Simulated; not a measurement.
## 1T-HgF2 under H-CC-Cl chair, AA': dipole of the cell against applied field, fitted and tested on a withheld row

System: 1T-HgF2 under H-CC-Cl chair, AA', 2 F, 1 Hg, 1 Cl, 2 C and 1 H in the cell. Cell as run: a = 2.845, b = 2.845, c = 27.006 Å, angles 90.0, 90.0, 120.0°, 7 atoms. From the study “Stack of 1T-HgF2 under H-CC-Cl chair, upper layer turned by 180° in a perpendicular field”.

Method: plane-wave DFT, PBEsol-D3(BJ), built-in PAW; response to a field along the normal, atoms held. The program's warnings: vacuum below Fermi and xc potential rough in thin density. There is no gap over 0.03 eV, with or without the field. The field series itself is without spin-orbit coupling.

Results; the value marked ? is withheld:

```
applied field (V/Å)  dipole of the cell (e·Å)
              -0.25                    0.1400
              -0.03                    0.2196
                  0                    0.2304
               0.03                    0.2412
               0.15                         ?
               0.25                    0.3203
```

**Question.** What dipole of the cell should the row at applied field = 0.15 V/Å hold? Fit a suitable law to the other rows.

**Law.** In a weak field the induced dipole is proportional to the field, so the points should lie on a straight line whose intercept is the permanent dipole. In symbols, p = c0 + c1 F, with dipole of the cell in e·Å.

**Fit.** Least squares on 5 rows: the means are 0 for F and 0.2303 for the value; the sums about the means are Sxx = 0.1268 and Sxy = 0.045723. So c1 = Sxy/Sxx = 0.360591 and c0 = 0.2303 − c1 × 0 = 0.2303.

```
applied field (V/Å)  computed      fit  computed − fit
              -0.25    0.1400  0.14015        -0.00015
              -0.03    0.2196  0.21948         0.00012
                  0    0.2304  0.23030         0.00010
               0.03    0.2412  0.24112         0.00008
               0.25    0.3203  0.32045        -0.00015
```

The slope, 0.361 e Å²/V, is the response of the cell; times 14.40 eV Å it is a polarisability volume α of 5.19 Å³. Over the cell's area of 7.007 Å², 4πα/A = 9.31 Å, which in a slab model is d (1 − 1/ε).

**Prediction.** At applied field = 0.15 V/Å the law predicts 0.28439 e·Å. The computed value is 0.2844 e·Å, within one unit of its last digit of the prediction. The row lies between fitted rows, so this is an interpolation. The miss is of the size of the rounding of the printed values.

Wall times in the study that this comes from, which may hold more runs than are used here (PBEsol-D3(BJ), HgHC2ClF2, 7 atoms, k-mesh 24×24×1, cutoff 420 eV), all on 4 threads of Arm Neoverse V1, shared host:

| run | runs | wall time |
| --- | --- | --- |
| SCF, bands and DOS | 2 | 32 to 37 s each |
| SCF and bands | 4 | 22 to 23 s each |

[Logs are printed without paths, hosts, clocks, repeated set-up lines and the standing remarks that a program may print on its own settings, such as how far it seeks lower states.]

[Hosts, paths, dates, database ids (printed as entryN), source tags and the programs' standing remarks are cut or masked in the printed files.]

[Maps of the electrostatic potential energy from the program leave out the sawtooth potential of an applied field or a dipole correction, so their vacuum need not be flat; planar profiles and work functions include it.]
